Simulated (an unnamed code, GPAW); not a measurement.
## A 5-layer slab of Na(110): converging a work function

How do cutoff, mesh, smearing and the dipole layer change the work function of a 5-layer slab of Na(110)?

Program: GPAW 26.7.0 and the unnamed code. Level of theory: unnamed-code plane waves; slab in vacuum with a dipole correction, relaxation, in the first sound run; inputs show where later runs differ. Results are calculated unless marked as measured.

**1. Set-up**

The cell holds 5 atoms: 5 Na. Cell: a = 3.663 Å, b = 3.663 Å, c = 27.964 Å, α = 90.0°, β = 90.0°, γ = 70.5°. Vacuum lies along c.

**2. Relaxing the atoms**

The atoms are relaxed first, since the surface dipole, and with it the work function, follows the positions of the outer layers. The lowest 2 atoms are held at bulk positions and keep their forces.

Contents of input.yaml:

```yaml
crystal:
  lattice:
    - [2.9910616844, -2.115, 0.0]
    - [2.9910616844, 2.115, 0.0]
    - [0.0, 0.0, 27.9642467377]
  atoms:
    - { symbol: Na, position: [0.0, 0.0, 0.2860795814] }
    - { symbol: Na, position: [0.5, 0.5, 0.3930397907] }
    - { symbol: Na, position: [0.0, 0.0, 0.5] }
    - { symbol: Na, position: [0.5, 0.5, 0.6069602093] }
    - { symbol: Na, position: [0.0, 0.0, 0.7139204186] }
kpoints:
  mp_grid: { grid: [9, 9, 1] }
hamiltonian:
  xc: pbe
scf:
  occupations: { method: fermi_dirac, width: 0.1 }
efield:
  axis: 3
  dipole_correction: true
  ramp_width: 0.05
relax:
  f_tol: 0.02
  max_steps: 60
  constraints: [{ sites: [0, 1] }]
output:
  write_potential: true
  write_density: true
  volumetric_format: npy
```

The run is started by

```sh
$ dft run input.yaml --threads 4 --pin off --max-ram 8192MiB --backend cpu --events-out ev --progress --plain --runs-dir out
```

Numbers of over 12 decimals in the logs are rounded to 6 here.

What it wrote:

```text
Engine: dft, x86_64-unknown-linux-gnu
Pseudopotentials: kind: paw
Pseudopotential: Na, paw, valence charge 9, recommended cutoff 420 eV (normal), Na.paw
Functional definition: PBE
  parameter kappa = 0.804
  parameter beta = 0.066725
  exchange = pbe_x(kappa = kappa, mu = beta*pi^2/3)
  correlation = pbe_c(beta = beta)
Crystal: 5 atoms, lattice volume = 353.809 Å³
Basis set: ecut = 420 eV, 6855 PW (Γ), exchange–correlation on 50×50×384 points (8 copies of the dense FFT grid, shifted against one another)
Bands: 28, of which v1, the nominal top of the filled ones, is band 23 counted from 1 (22 counted from 0)
Symmetry: 4 space group operations
k-points: 25 of 81
Non-local potential: Na, projectors of the file, l = 0: 3, l = 1: 2, l = 2: 1
PAW form: soft (Blöchl's): semilocal exchange-correlation on the pseudo side does not see the compensation charge
PAW one-centre angular grid: Na, 110 points (default); XC on 64 Gauss nodes
Initial density: superposition of atomic densities (neutral atoms: chi_scale 0, normalization atom), corrected by the library's trained network
Initial wavefunctions: pseudopotential atomic-orbital guess
Functional: x = pbe(κ = 0.804, μ = 0.219515), c = pbe(β = 0.066725)
SCF iter   1: F=—  HF=-7431.839947 eV  |F-HF|=—  |Δ(HF+E_count)|=         —  Δρ=1.86e-3  dr2=6.70e-1  ethr=1.77e-3  p=0.000 e·Å  D=4.87e-14 V/Å  ΔV_dip=-0.00 eV  dr2_dipole=2.08e-10  V_vac-E_F(+/−)=3.01/3.01 eV  ⟨swp⟩=7.9  Hψ=3332  notcnv=0
efield: sawtooth ramp at fractional position 0.9750 (placed from the atoms, in the widest stretch of the axis that holds none; the zero of the levels goes with the place), width 0.0500; the density the first Hamiltonian is built on has a dipole p = 0.000 e·Å; the dipole correction subtracts the counter field D = 4.87e-14 V/Å, which shifts the + side's vacuum level by -0.00 eV against the − side's; the planar-averaged density in the ramp window peaks in size at 2.2e-5 e/Å³
preconditioner: auto → LDOS  [metal: Δε(μ)=0.051 eV  Ē_g=3.042 eV  σ=0.100 eV  W_gap=0.13  n_scr=36 (ndim 8)  ℏωp=4.4 eV  f_vac=0.430  D(μ)=2.56/eV (n_scr^D=10)  β→1.0]
SCF iter   2: F=—  HF=-7431.795733 eV  |F-HF|=—  |Δ(HF+E_count)|=   4.42e-2  Δρ=4.62e-4  dr2=2.09e-3  ethr=1.49e-3  p=0.000 e·Å  D=1.33e-6 V/Å  ΔV_dip=-0.00 eV  dr2_dipole=2.08e-10  V_vac-E_F(+/−)=2.87/2.87 eV  ⟨swp⟩=1.5  Hψ=921  notcnv=0
SCF iter   3: F=—  HF=-7431.795955 eV  |F-HF|=—  |Δ(HF+E_count)|=   2.23e-4  Δρ=2.86e-4  dr2=3.90e-4  ethr=4.65e-6  p=0.000 e·Å  D=2.80e-7 V/Å  ΔV_dip=-0.00 eV  dr2_dipole=2.57e-9  V_vac-E_F(+/−)=2.86/2.86 eV  ⟨swp⟩=2.0  Hψ=1185  notcnv=0
SCF iter   4: F=—  HF=-7431.795864 eV  |F-HF|=—  |Δ(HF+E_count)|=   9.09e-5  Δρ=8.94e-5  dr2=2.71e-5  ethr=8.66e-7  p=0.000 e·Å  D=2.23e-7 V/Å  ΔV_dip=-0.00 eV  dr2_dipole=2.39e-11  V_vac-E_F(+/−)=2.85/2.85 eV  ⟨swp⟩=2.0  Hψ=1176  notcnv=0
iter 5 did not close the SCF: its close was put off for the readings that it lacked (scf_convergence_deferred on its scf_iter line)
SCF iter   5: F=-7431.795858 eV  HF=-7431.795858 eV  |F-HF|=2.63e-7  |Δ(HF+E_count)|=   6.13e-6  Δρ=1.58e-5  dr2=2.93e-6  ethr=6.02e-8  p=0.000 e·Å  D=4.09e-8 V/Å  ΔV_dip=-0.00 eV  dr2_dipole=1.60e-11  V_vac-E_F(+/−)=2.85/2.85 eV  ⟨swp⟩=2.0  Hψ=1253  notcnv=0
SCF iter   6: F=-7431.795859 eV  HF=-7431.795859 eV  |F-HF|=2.85e-9  |Δ(HF+E_count)|=   5.77e-7  Δρ=2.62e-6  dr2=1.16e-7  ethr=6.51e-9  p=-0.000 e·Å  D=-1.61e-8 V/Å  ΔV_dip=0.00 eV  dr2_dipole=8.69e-13  V_vac-E_F(+/−)=2.85/2.85 eV  ⟨swp⟩=7.4  Hψ=4634  notcnv=0
SCF 1 converged in 6 iterations: F = -7431.795859 eV  dr2 = 1.16e-7
  greatest PAW one-centre occupation: 0.999 electrons in one spin orbital (limit 2), on the Na atom at site 0 (counted from 0), in its partial waves of l = 0
relax step   1: F+E_penalty+E_count = -7431.79585866 eV  Δ(F+E_penalty+E_count) = +0.000e0 eV  max|allowed force component| = 3.880e-2 eV/Å  Δτ_max = 0.0000 Å  (6 SCF iters, dr2 threshold 1.00e-5 eV, accepted)
Initial density: handed on by an earlier stage of this run
Initial wavefunctions: those handed on with the density
iter 1 solved again at ethr=2.65e-6 eV; its pass at ethr=3.10e-3 eV (dr2=1.19e-3 eV) is discarded
SCF iter   1: F=—  HF=-7431.796790 eV  |F-HF|=—  |Δ(HF+E_count)|=         —  Δρ=9.51e-5  dr2=6.63e-4  ethr=2.65e-6  p=-0.000 e·Å  D=-1.48e-6 V/Å  ΔV_dip=0.00 eV  dr2_dipole=1.85e-4  V_vac-E_F(+/−)=2.85/2.85 eV  ⟨swp⟩=2.0  Hψ=2270  notcnv=0
efield: sawtooth ramp at fractional position 0.9750 (handed on by an earlier solve), width 0.0500; the density the first Hamiltonian is built on has a dipole p = -0.000 e·Å; the dipole correction subtracts the counter field D = -1.48e-6 V/Å, which shifts the + side's vacuum level by +0.00 eV against the − side's; the planar-averaged density in the ramp window peaks in size at 1.6e-5 e/Å³
preconditioner: auto → LDOS  [metal: Δε(μ)=0.012 eV  Ē_g=2.996 eV  σ=0.100 eV  W_gap=0.03  n_scr=36 (ndim 8)  ℏωp=4.4 eV  f_vac=0.432  D(μ)=2.50/eV (n_scr^D=10)  β→1.0]
SCF iter   2: F=—  HF=-7431.796742 eV  |F-HF|=—  |Δ(HF+E_count)|=   4.80e-5  Δρ=2.38e-5  dr2=1.04e-5  ethr=1.47e-6  p=0.000 e·Å  D=2.24e-4 V/Å  ΔV_dip=-0.01 eV  dr2_dipole=1.45e-6  V_vac-E_F(+/−)=2.84/2.84 eV  ⟨swp⟩=1.1  Hψ=703  notcnv=0
SCF iter   3: F=—  HF=-7431.796785 eV  |F-HF|=—  |Δ(HF+E_count)|=   4.27e-5  Δρ=8.12e-6  dr2=6.64e-7  ethr=2.30e-8  p=0.000 e·Å  D=1.60e-4 V/Å  ΔV_dip=-0.00 eV  dr2_dipole=9.64e-9  V_vac-E_F(+/−)=2.84/2.84 eV  ⟨swp⟩=1.8  Hψ=766  notcnv=0
SCF iter   4: F=-7431.796785 eV  HF=-7431.796785 eV  |F-HF|=4.43e-8  |Δ(HF+E_count)|=   4.83e-8  Δρ=4.98e-6  dr2=7.82e-8  ethr=2.22e-10  p=0.000 e·Å  D=1.34e-4 V/Å  ΔV_dip=-0.00 eV  dr2_dipole=3.03e-12  V_vac-E_F(+/−)=2.84/2.84 eV  ⟨swp⟩=8.3  Hψ=4549  notcnv=0
SCF 2 converged in 4 iterations: F = -7431.796785 eV  dr2 = 7.82e-8
  greatest PAW one-centre occupation: 0.999 electrons in one spin orbital (limit 2), on the Na atom at site 4 (counted from 0), in its partial waves of l = 0
relax step   2: F+E_penalty+E_count = -7431.79678489 eV  Δ(F+E_penalty+E_count) = -9.262e-4 eV  max|allowed force component| = 3.227e-2 eV/Å  Δτ_max = 0.0355 Å  (4 SCF iters, accepted)
SCF iter   1: F=—  HF=-7431.799262 eV  |F-HF|=—  |Δ(HF+E_count)|=         —  Δρ=4.53e-4  dr2=1.95e-2  ethr=3.20e-4  p=0.000 e·Å  D=1.34e-4 V/Å  ΔV_dip=-0.00 eV  dr2_dipole=5.30e-3  V_vac-E_F(+/−)=2.84/2.84 eV  ⟨swp⟩=4.8  Hψ=1919  notcnv=0
efield: sawtooth ramp at fractional position 0.9750 (handed on by an earlier solve), width 0.0500; the density the first Hamiltonian is built on has a dipole p = 0.000 e·Å; the dipole correction subtracts the counter field D = 1.34e-4 V/Å, which shifts the + side's vacuum level by -0.00 eV against the − side's; the planar-averaged density in the ramp window peaks in size at 8.5e-6 e/Å³
preconditioner: auto → LDOS  [metal: Δε(μ)=0.023 eV  Ē_g=3.029 eV  σ=0.100 eV  W_gap=0.06  n_scr=36 (ndim 8)  ℏωp=4.4 eV  f_vac=0.439  D(μ)=2.42/eV (n_scr^D=8)  β→1.0]
SCF iter   2: F=—  HF=-7431.798703 eV  |F-HF|=—  |Δ(HF+E_count)|=   5.59e-4  Δρ=1.63e-4  dr2=1.23e-3  ethr=4.33e-5  p=0.002 e·Å  D=8.52e-4 V/Å  ΔV_dip=-0.02 eV  dr2_dipole=9.96e-5  V_vac-E_F(+/−)=2.81/2.84 eV  ⟨swp⟩=1.0  Hψ=900  notcnv=0
SCF iter   3: F=—  HF=-7431.798619 eV  |F-HF|=—  |Δ(HF+E_count)|=   8.48e-5  Δρ=5.12e-5  dr2=2.53e-5  ethr=2.73e-6  p=0.002 e·Å  D=7.80e-4 V/Å  ΔV_dip=-0.02 eV  dr2_dipole=1.25e-6  V_vac-E_F(+/−)=2.82/2.84 eV  ⟨swp⟩=1.6  Hψ=731  notcnv=0
SCF iter   4: F=—  HF=-7431.798673 eV  |F-HF|=—  |Δ(HF+E_count)|=   5.40e-5  Δρ=2.17e-5  dr2=5.33e-6  ethr=5.63e-8  p=0.001 e·Å  D=6.76e-4 V/Å  ΔV_dip=-0.02 eV  dr2_dipole=7.78e-7  V_vac-E_F(+/−)=2.82/2.84 eV  ⟨swp⟩=2.0  Hψ=873  notcnv=0
SCF iter   5: F=—  HF=-7431.798672 eV  |F-HF|=—  |Δ(HF+E_count)|=   2.16e-7  Δρ=8.95e-6  dr2=8.34e-7  ethr=1.18e-8  p=0.001 e·Å  D=6.36e-4 V/Å  ΔV_dip=-0.02 eV  dr2_dipole=1.59e-7  V_vac-E_F(+/−)=2.82/2.84 eV  ⟨swp⟩=2.0  Hψ=1179  notcnv=0
SCF iter   6: F=—  HF=-7431.798672 eV  |F-HF|=—  |Δ(HF+E_count)|=   6.47e-8  Δρ=2.08e-6  dr2=1.25e-7  ethr=1.85e-9  p=0.001 e·Å  D=6.10e-4 V/Å  ΔV_dip=-0.02 eV  dr2_dipole=1.73e-9  V_vac-E_F(+/−)=2.82/2.84 eV  ⟨swp⟩=2.0  Hψ=1139  notcnv=0
SCF iter   7: F=-7431.798672 eV  HF=-7431.798672 eV  |F-HF|=2.00e-8  |Δ(HF+E_count)|=   5.01e-9  Δρ=5.22e-7  dr2=1.56e-8  ethr=2.22e-10  p=0.001 e·Å  D=5.85e-4 V/Å  ΔV_dip=-0.02 eV  dr2_dipole=9.49e-9  V_vac-E_F(+/−)=2.82/2.84 eV  ⟨swp⟩=7.4  Hψ=3683  notcnv=0
SCF 3 converged in 7 iterations: F = -7431.798672 eV  dr2 = 1.56e-8
relax step   3: F+E_penalty+E_count = -7431.79867225 eV  Δ(F+E_penalty+E_count) = -1.887e-3 eV  max|allowed force component| = 4.454e-3 eV/Å  Δτ_max = 0.1661 Å  (7 SCF iters, accepted)
NSCF: frozen V_eff on 25 k-points
the band table was solved once a step of the walk had ended and its energy, with any forces and stress, was formed, with the checks that follow a solve (3763 applications of the Hamiltonian). They found nothing against the state; the energy, forces and stress were not computed again (output.eigenvalues in the input reference)
WARN: The output density's exchange-correlation potential varies sharply where the density is thin. Do not read a vacuum level from v_tot or v_xc, or from such a field of the output density. On a cell that repeats whose density bears no net charge and no dipole along the vacuum's axis use v_es (v_loc + v_h of the components); under efield.dipole_correction with no amplitude use v_es + v_field, which holds any externa [...]
SCF converged after 7 iterations
Free energy (F): -7431.798672 eV
Harris-Foulkes:  -7431.798672 eV  (|F-HF|=2.00e-8)
Internal energy: -7431.718001 eV  (E = F + TS)
E sigma→0 (E₀):  -7431.758336 eV
Entropy (-TS):   -0.080672 eV (-16.134 meV/atom)
Fermi energy:    -0.361210 eV
Dipole field:    D = 0.000487 V/Å  (p = 0.000951 e·Å, saw-weighted, corrected)
Work function:   Φ+ = 2.8212 eV   Φ− = 2.8348 eV
Levels:          The Fermi level and band energies are counted from a zero that moves with the ramp; work functions are not
--- Per-component energies (eV) ---
  E_band       = -1304.291084
  E_kinetic    = 600.399562
  E_local      = -22963.886325  (includes V_loc(G=0)·N_el)
  E_nonlocal   = 575.441071
  E_hartree    = 10464.559702
  E_xc         = -191.227235
  E_vxc        = -245.677314  (∫ρ·V_xc dr)
  E_paw        = -1315.846249  (= ΣΔE_a)
  E_vpaw       = -199.697506  (= ΣTr[D̂ρ^β])
  E_aug_tail   = -0.000159  (compensation charges beyond the density's cutoff)
  E_efield     = 0.000000  (sawtooth field / dipole correction)
  E_vefield    = 0.001470  (∫n·V_field dr)
  E_ewald      = 5398.841632
  E_smearing   = -0.080672  (= −TS)
  E_closure    = -0.000000  (closes the sum)
  Σ components = -7431.798672   (vs F -7431.798672, Δ=0.00e0)
--- Forces (eV/Å), atoms counted from 1 ---
  atom   1  Na     0.00000000     0.00000000     0.03930782
  atom   2  Na     0.00000000     0.00000000    -0.04052318
  atom   3  Na     0.00000000     0.00000000     0.00209179
  atom   4  Na     0.00000000     0.00000000    -0.00445358
  atom   5  Na     0.00000000     0.00000000     0.00358666
  max |Σ_I F_I| component: 9.51e-6 eV/Å
--- Band table (eV; the first three rows and the last of 25) ---
  k-point 0: bands = [... 19 lower, -25.2765, -3.5188, -3.1260, -2.4830, -1.5918, -0.5381, 0.3828, 1.5856, ... 1 higher]
  k-point 1: bands = [... 19 lower, -25.2779, -3.3585, -2.9666, -2.3251, -1.4357, -0.3843, 0.5294, 1.7379, ... 1 higher]
  k-point 2: bands = [... 19 lower, -25.2795, -2.8807, -2.4915, -1.8541, -0.9703, 0.0735, 0.9696, 2.1767, ... 1 higher]
  k-point 24: bands = [... 19 lower, -25.2875, 0.5407, 0.8913, 1.0155, 1.4061, 1.4799, 2.0125, 2.3249, ... 1 higher]
--- Relaxed structure (3 steps of the walk, 3 accepted, 0 SCFs on fresh bases) ---
  F+E_penalty+E_count = -7431.79867225 eV   max|allowed force component| = 4.454e-3 eV/Å
  atoms:
    - { symbol: Na, position: [0.0, 0.0, 0.286080] }
    - { symbol: Na, position: [0.5, 0.5, 0.393040] }
    - { symbol: Na, position: [0.0, 0.0, 0.498264] }
    - { symbol: Na, position: [0.5, 0.5, 0.603907] }
    - { symbol: Na, position: [0.0, 0.0, 0.706711] }
```

Run time: 11 s. Hardware: 4 threads of Intel Xeon Platinum 8488C (Sapphire Rapids), shared host; peak memory 0.7 GiB; 36 s of CPU time.

The steps of the relaxation:

```
step  energy less that of the first step (eV)  largest force component (eV/Å)
   1                                   0.0000                          0.0388
   2                                  -0.0009                          0.0323
   3                                  -0.0028                          0.0045
```

The run keeps the 4 symmetry operations that it works with, so distortions that break them were not tested.

The atoms that moved most (Å):

```
atom     dx     dy      dz  length
 Na5  0.000  0.000  -0.202   0.202
 Na4  0.000  0.000  -0.085   0.085
 Na3  0.000  0.000  -0.049   0.049
```

Final coordinates:

```xyz
5
Lattice="2.9911 -2.1150 0.0000 2.9911 2.1150 0.0000 0.0000 0.0000 27.9642" Properties=species:S:1:pos:R:3
Na    0.0000    0.0000    8.0000
Na    2.9911    0.0000   10.9911
Na    0.0000    0.0000   13.9336
Na    2.9911    0.0000   16.8878
Na    0.0000    0.0000   19.7626
```

This step gave:

| Property | Result |
| --- | --- |
| free energy | -7431.7987 eV |
| smearing term TS | 0.08067 eV |
| symmetry operations | 4 |
| upper work function | 2.821 eV |
| lower work function | 2.835 eV |
| dipole along the normal | 9.51e-4 e·Å |
| dipole field | 4.87e-4 V/Å |
| vacuum level above | 2.460 eV |
| vacuum level below | 2.474 eV |

The electrostatic potential energy of an electron (with the applied field's), less the Fermi level, planar mean oscillates, so the rows of the table below give means over windows of 2.91 Å about each position, cut where the curve ends. Its maxima inside the range that stand out by 2 % of the span (Å: eV): 9.5: 1.87, 12.5: 1.76, 15.4: 1.78, 18.4: 1.71. Its minima: 8.0: -6.06, 10.9: -5.84, 14.0: -5.93, 16.9: -5.94, 19.8: -6.02.

Table of electrostatic potential energy of an electron (with the applied field's), less the Fermi level, planar mean by z; means over each step:

```csv
z (Å),"electrostatic potential energy of an electron (with the applied field's), less the Fermi level, planar mean (eV)"
1.46,2.83
4.37,2.78
7.28,-0.826
10.19,-0.877
13.10,-0.952
16.01,-0.920
18.91,-1.05
21.83,2.02
24.73,2.81
27.65,2.82
```

The valence density, planar mean oscillates, so the rows of the table below give means over windows of 2.91 Å about each position, cut where the curve ends. Its maxima inside the range that stand out by 2 % of the span (Å: e/Å³): 8.0: 0.913, 10.9: 0.889, 14.0: 0.900, 16.9: 0.912, 19.8: 0.903. Its minima: 9.6: 0.0294, 12.5: 0.0304, 15.3: 0.0301, 18.2: 0.0314.

Valence density, planar mean against z; means over each step:

| z (Å) | valence density, planar mean (e/Å³) |
| --- | --- |
| 1.46 | 5.2e-6 |
| 4.37 | 9.8e-4 |
| 7.28 | 0.234 |
| 10.19 | 0.242 |
| 13.10 | 0.243 |
| 16.01 | 0.243 |
| 18.91 | 0.246 |
| 21.83 | 0.0126 |
| 24.73 | 9.5e-5 |
| 27.65 | 0 |

The relaxation lowered the energy of the cell by 0.00281 eV.

**3. Plane waves, PBE**

The work function is the vacuum plateau of the electrostatic potential less the Fermi level; a dipole layer lets the two faces have plateaus of their own.

This step: GPAW, PAW setups; slab in vacuum (GPAW 26.7.0).

Contents of run.py:

```python
import json
import numpy as np
from ase import Atoms
from gpaw import GPAW, PW

slab = Atoms(
    ['Na', 'Na', 'Na', 'Na', 'Na'],
    positions=[
        [0.00000, 0.00000, 8.00000],
        [2.99106, 0.00000, 10.99106],
        [0.00000, 0.00000, 13.93359],
        [2.99106, 0.00000, 16.88782],
        [0.00000, 0.00000, 19.76265]],
    cell=[[2.99106, -2.115, 0.0], [2.99106, 2.115, 0.0], [0.0, 0.0, 27.96425]],
    pbc=[True, True, False])

slab.calc = GPAW(mode=PW(400), xc='PBE', kpts={'size': (9, 9, 1), 'gamma': True},
                 occupations={'name': 'fermi-dirac', 'width': 0.1}, nbands='160%',
                 convergence={'density': 1e-05}, maxiter=200,
                 poissonsolver={'dipolelayer': 'xy'},
                 symmetry={'tolerance': 1e-3}, txt='slab.txt')
result = {}
energy = slab.get_potential_energy()
fermi = slab.calc.get_fermi_level()
v = slab.calc.get_electrostatic_potential().mean((0, 1)) - fermi
n = slab.calc.get_pseudo_density().mean((0, 1))
L = slab.cell[2, 2]
z = np.arange(len(v)) * L / len(v)
low, high = slab.positions[:, 2].min(), slab.positions[:, 2].max()
below, above = np.interp([low - 5.8, high + 5.8], z, v)
slopes = [np.interp(x, z, np.gradient(v, z)) for x in (low - 5.8, high + 5.8)]
eps = np.array([[slab.calc.get_eigenvalues(k, s) for k in range(len(slab.calc.get_ibz_k_points()))]
                for s in range(slab.calc.get_number_of_spins())]) - fermi
top, bottom = eps[eps < 0].max(), eps[eps > 0].min()
dipole = slab.get_dipole_moment()[2]
print(f'energy {energy:.4f} eV, Fermi level {fermi:.4f} eV, dipole {dipole:.5f} e A')
print(f'potential 5.8 A off the faces, from the Fermi level: lower {below:.4f} eV, upper {above:.4f} eV')
print(f'slope of the potential there: lower {slopes[0]:.5f}, upper {slopes[1]:.5f} eV/A')
print(f'nearest levels on the mesh: {top:.4f} and {bottom:.4f} eV')
print('magnetic moment', round(slab.get_magnetic_moment(), 3))
result.update(energy=energy, fermi=fermi, dipole=dipole, below=below, above=above, slopes=slopes, edges=[top, bottom],
              z=z.tolist(), v=v.tolist(), n=n.tolist(), positions=slab.positions.tolist(),
              forces=slab.get_forces(apply_constraint=False).tolist(), moments=slab.get_magnetic_moments().tolist())
json.dump(result, open('result.json', 'w'))
```

The run is started by

```sh
$ OMP_NUM_THREADS=1 OPENBLAS_NUM_THREADS=1 python run.py
```

What it wrote:

```text
energy -6.2894 eV, Fermi level -1.1290 eV, dipole 0.00098 e A
potential 5.8 A off the faces, from the Fermi level: lower 2.8350 eV, upper 2.8190 eV
slope of the potential there: lower -0.00074, upper 0.00076 eV/A
nearest levels on the mesh: -0.0237 and 0.0044 eV
magnetic moment 0.0
```

This step gave:

```
dipole along the normal                    : 9.77e-4 e·Å
levels nearest the Fermi level on the mesh : -0.02368, 0.004362 eV from the Fermi level
upper work function                        : 2.819 eV
```

The electrostatic potential energy of an electron (without an applied field's), less the Fermi level, planar mean oscillates, so the rows of the table below give means over windows of 2.9 Å about each position, cut where the curve ends. Its maxima inside the range that stand out by 2 % of the span (Å: eV): 9.5: 1.86, 12.4: 1.77, 15.4: 1.78, 18.3: 1.70. Its minima: 8.0: -3.50, 11.0: -3.38, 14.0: -3.39, 16.9: -3.38, 19.8: -3.49.

Table of electrostatic potential energy of an electron (without an applied field's), less the Fermi level, planar mean by z; means over each step:

```csv
z (Å),"electrostatic potential energy of an electron (without an applied field's), less the Fermi level, planar mean (eV)"
1.45,2.83
4.35,2.78
7.25,-0.153
10.15,-0.215
13.05,-0.289
15.95,-0.258
18.85,-0.381
21.75,1.94
24.65,2.81
27.55,2.82
```

The pseudo valence density, planar mean oscillates, so the rows of the table below give means over windows of 2.9 Å about each position, cut where the curve ends. Its maxima inside the range that stand out by 2 % of the span (Å: e/Å³): 8.1: 0.661, 11.0: 0.685, 13.9: 0.673, 17.0: 0.645, 19.7: 0.657. Its minima: 9.5: 0.0295, 12.4: 0.0304, 15.3: 0.0301, 18.2: 0.0315.

The pseudo valence density, planar mean by z; means over each step:

z (Å), pseudo valence density, planar mean (e/Å³) and a bar:
```
     1.45      0.000 
     4.35      0.001 
     7.25      0.179 ############################
    10.15      0.188 #############################
    13.05      0.189 #############################
    15.95      0.188 #############################
    18.85      0.193 ##############################
    21.75      0.016 ##
    24.65      0.000 
    27.55      0.000
```

The potential is flat to 7.6e-4 eV/Å where it is read, so the vacuum is wide enough. The geometry is the other program's minimum; here the largest force on a free atom is 0.0053 eV/Å.

(Continued in part 2 of 2.)

[Logs are printed without paths, hosts, clocks, repeated set-up lines and the standing remarks that a program may print on its own settings, such as how far it seeks lower states.]

[Hosts, paths, dates, database ids (printed as entryN), source tags and the programs' standing remarks are cut or masked in the printed files.]
